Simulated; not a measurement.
# Simulated STM of Pt(311), part 4 of 4

Aim: Tersoff-Hamann images and vacuum spectra of Pt(311).

Plane-wave DFT, PBEsol, built-in PAW (the session's first sound run).

So far, work function, upper face (eV): step 2 (relaxation, PBEsol) 5.63; step 3 (images and spectra, PBEsol) 5.62; step 4 (another functional: hamiltonian.xc = "r2scan") 5.55; step 5 (another functional: hamiltonian.xc = "rpbe") 5.34; step 6 (another functional: hamiltonian.xc = "hse06") 5.59.

## (8) Varying the input: hamiltonian.xc = "revpbe" and scf.algorithm = "direct_min"

This step: plane-wave DFT, PBEsol, built-in PAW; Tersoff-Hamann images, but for the change named below.

Another changed input: it repeats the earlier run that gave the images with hamiltonian.xc from pbesol to revpbe and scf.algorithm to direct_min; its output block differs too.

File input.yaml:

```yaml
crystal:
  lattice:
    - [2.77185858, 0.0, 0.0]
    - [-1.38592929, 4.59660744, 0.0]
    - [0.0, 0.0, 25.2734712952]
  atoms:
    - { symbol: Pt, position: [0.81818182, 0.63636364, 0.336321034] }
    - { symbol: Pt, position: [0.09090909, 0.18181818, 0.3830864529] }
    - { symbol: Pt, position: [0.3668835083, 0.7347588382, 0.4283048761] }
    - { symbol: Pt, position: [0.6409515129, 0.2834184419, 0.4762483132] }
    - { symbol: Pt, position: [0.9137145289, 0.8297756505, 0.5226315715] }
    - { symbol: Pt, position: [0.1866543361, 0.3763765179, 0.5677770661] }
    - { symbol: Pt, position: [0.4719299222, 0.9472840173, 0.6204663218] }
    - { symbol: Pt, position: [0.7455001513, 0.4938738237, 0.6562455726] }
kpoints:
  mp_grid: { grid: [22, 14, 1] }
hamiltonian:
  xc: revpbe
scf:
  occupations: { method: fermi_dirac, width: 0.05 }
  convergence: { dr2_threshold: 1.0e-09 }
  n_extra_bands: 18
  algorithm: direct_min
efield:
  axis: 3
  dipole_correction: true
  ramp_position: 0.97
  ramp_width: 0.06
output:
  band_densities: [{ e_range: [-0.7, 0] }, { e_range: [0, 0.7] }]
  write_potential: true
  write_density: true
  volumetric_format: npy
```

On the command line:

```
> dft run input.yaml --threads 4 --pin off --max-ram 12288MiB --backend cpu --events-out ev --progress --plain --runs-dir out
```

Numbers of over 12 decimals in the logs are rounded to 6 here.

The program printed:

```text
[...]
Crystal: 8 atoms, lattice volume = 322.013 Å³
Basis set: ecut = 420 eV, 6275 PW (Γ)
Bands: 90, of which v1, the nominal top of the filled ones, is band 72 counted from 1 (71 counted from 0)
Symmetry: 1 space group operations
[...]
k-points: 156 of 308 (time reversal used)
[...]
SCF iter   1: F=—  HF=-100259.873605 eV  |F-HF|=—  |Δ(HF+E_count)|=         —  Δρ=9.07e-3  dr2=2.01e0  ethr=1.77e-3  p=-0.010 e·Å  D=-5.85e-3 V/Å  ΔV_dip=0.15 eV  dr2_dipole=1.10e-1  V_vac-E_F(+/−)=5.08/4.93 eV  ⟨swp⟩=14.0  Hψ=63848  notcnv=0
[...]
SCF iter  13: F=-100259.826346 eV  HF=-100259.826346 eV  |F-HF|=2.62e-10  |Δ(HF+E_count)|=  1.46e-11  Δρ=6.42e-8  dr2=2.70e-10  ethr=3.47e-12 (applied; sched 1.00e-12)  p=-0.006 e·Å  D=-3.46e-3 V/Å  ΔV_dip=0.09 eV  dr2_dipole=1.16e-10  V_vac-E_F(+/−)=5.36/5.27 eV  ⟨swp⟩=2.0  Hψ=25682  notcnv=0
SCF 1 converged in 13 iterations: F = -100259.826346 eV  dr2 = 2.70e-10
[...]
SCF converged after 13 iterations
[...]
Free energy (F): -100259.826346 eV
[...]
Internal energy: -100259.698628 eV  (E = F + TS)
E sigma→0 (E₀):  -100259.762487 eV
Entropy (-TS):   -0.127718 eV (-15.965 meV/atom)
Fermi energy:    5.431564 eV
Dipole field:    D = -0.003450 V/Å  (p = -0.006139 e·Å, saw-weighted, corrected)
Work function:   Φ+ = 5.3568 eV   Φ− = 5.2697 eV
[...]
--- Band table (eV; the first three rows and the last of 156) ---
  k-point 0: bands = [... 68 lower, 4.6353, 4.9507, 5.0047, 5.2984, 5.3695, 5.4726, 5.5436, 5.6685, ... 14 higher]
  k-point 1: bands = [... 68 lower, 4.6004, 4.8632, 5.0342, 5.3036, 5.3935, 5.4524, 5.5770, 5.6652, ... 14 higher]
  k-point 2: bands = [... 68 lower, 4.5310, 4.7826, 5.0113, 5.3191, 5.3671, 5.5017, 5.6320, 5.6581, ... 14 higher]
  k-point 155: bands = [... 68 lower, 5.5068, 5.5639, 5.7773, 5.8892, 6.4702, 7.3736, 7.5736, 7.9316, ... 14 higher]
--- Band densities, each state counted as filled ---
  window                                       electrons  max residual (eV)  cut levels
  e_range: [-0.7, 0]                            9.272727             2.6e-7           0
  e_range: [0, 0.7]                             5.850649             4.6e-4           0
```

Wall time 24 min (4 threads of Arm Neoverse V1, shared host); peak memory 8.2 GiB; 1.6 h of CPU time.

This step gave:

```
energy at zero smearing        : -100259.7625 eV
work function, upper face      : 5.357 eV
work function, lower face      : 5.270 eV
dipole along the normal        : -0.006139 e·Å
decay constant at -0.7 V       : 1.280 Å⁻¹
decay constant at +0.7 V       : 1.188 Å⁻¹
step between the vacuum levels : 0.08719 eV
```

Tip height over the top atom over a1 and a2. Constant current at the density 1.564e-04 e/Å^3, sample bias -0.7 V.

Ten even steps from '0' (2.54 Å) to '9' (3.23 Å):
```
00000000000000000000
22221111111111122222
44433332223333344444
55555444444455556666
77666666666667777777
88777777777788888888
88888888888889999999
99888888889999999999
99988888999999999999
99888888999999999999
88888888889999999998
77777777888888888888
66666667777777777776
55555555566666665555
33333344444444444433
11112222222222222221
00000000111111000000
00000000000000000000
```
Columns: a1 from 0 to 0.95; rows upwards: a2 from 0 to 0.944.

Tip height over the top atom over a1 and a2. Constant current at the density 1.440e-04 e/Å^3, sample bias +0.7 V.

Ten even steps from '0' (2.61 Å) to '9' (3.23 Å):
```
11100000000000000111
22222211111112222222
44443333333333444444
66555554445555566666
77766666666677777777
88877777777888888888
98888888888899999999
99988888899999999999
99888888999999999999
88888888899999999999
88777778888889998888
77666677777788887777
55555556666666666666
44444444455555554444
22222223333333333222
00011111111111111111
00000000000000000000
00000000000000000000
```
Columns: a1 from 0 to 0.95; rows upwards: a2 from 0 to 0.944.

| quantity | this run | earlier run | difference |
| --- | --- | --- | --- |
| work function, upper face (eV) | 5.357 | 5.623 | -0.27 |
| work function, lower face (eV) | 5.270 | 5.530 | -0.26 |
| dipole along the normal (e·Å) | -0.006139 | -0.006544 | 4.1e-4 |
| decay constant at -0.7 V (Å⁻¹) | 1.280 | 1.325 | -0.045 |
| corrugation at -0.7 V, setpoint from 3 Å (Å) | 0.7011 | 0.6764 | 0.025 |
| decay constant at +0.7 V (Å⁻¹) | 1.188 | 1.240 | -0.052 |
| corrugation at +0.7 V, setpoint from 3 Å (Å) | 0.6241 | 0.6017 | 0.022 |

What moves beyond 0.01 in its unit (for the dipole 0.5 % and 5e-5 e·Å, for corrugations under 0.1 Å a tenth of their size): work function, upper face (-0.266 eV), work function, lower face (-0.261 eV), dipole along the normal (+0.000405 e·Å), decay constant at +0.7 V (-0.0522 Å⁻¹) and decay constant at -0.7 V (-0.0453 Å⁻¹), among others.

## (9) Summary of results

| Quantity | Value |
| --- | --- |
| work function | 5.62 eV |
| filled states, sample bias -0.2 V, setpoint the mean density at 3 Å | corrugation 0.75 Å, highest over Pt |
| filled states, sample bias -0.2 V, setpoint the mean density at 4.5 Å | corrugation 0.35 Å, highest over Pt |
| filled states, sample bias -0.7 V, setpoint the mean density at 3 Å | corrugation 0.68 Å, highest over Pt |
| filled states, sample bias -0.7 V, setpoint the mean density at 4.5 Å | corrugation 0.34 Å, highest over Pt |
| filled states, sample bias -1.5 V, setpoint the mean density at 3 Å | corrugation 0.63 Å, highest over Pt |
| filled states, sample bias -1.5 V, setpoint the mean density at 4.5 Å | corrugation 0.32 Å, highest over Pt |
| empty states, sample bias +0.2 V, setpoint the mean density at 3 Å | corrugation 0.62 Å, highest over Pt |
| empty states, sample bias +0.2 V, setpoint the mean density at 4.5 Å | corrugation 0.27 Å, highest over Pt |
| empty states, sample bias +0.7 V, setpoint the mean density at 3 Å | corrugation 0.60 Å, highest over Pt |
| empty states, sample bias +0.7 V, setpoint the mean density at 4.5 Å | corrugation 0.28 Å, highest over Pt |
| empty states, sample bias +1.5 V, setpoint the mean density at 3 Å | corrugation 0.57 Å, highest over Pt |
| empty states, sample bias +1.5 V, setpoint the mean density at 4.5 Å | corrugation 0.28 Å, highest over Pt |

The bright spots lie over Pt in the filled states and over Pt in the empty states, with corrugations from 0.27 to 0.75 Å. Between 3 and 5 Å the density falls as exp(−2κz) with κ from 1.21 to 1.36 Å⁻¹, so the current drops by a factor of 11 to 15 per ångström. On this stepped face the corrugation is mostly the profile of the step. The Tersoff-Hamann model takes an s-wave tip and leaves out forces between tip and sample. The in-plane cell was held at the value typed in, not relaxed. Spin-orbit coupling is left out, which matters for the bands of elements this heavy.

[Logs are printed without paths, hosts, clocks, repeated set-up lines and the standing remarks that a program may print on its own settings, such as how far it seeks lower states.]

[Hosts, paths, dates, database ids (printed as entryN), source tags and the programs' standing remarks are cut or masked in the printed files.]
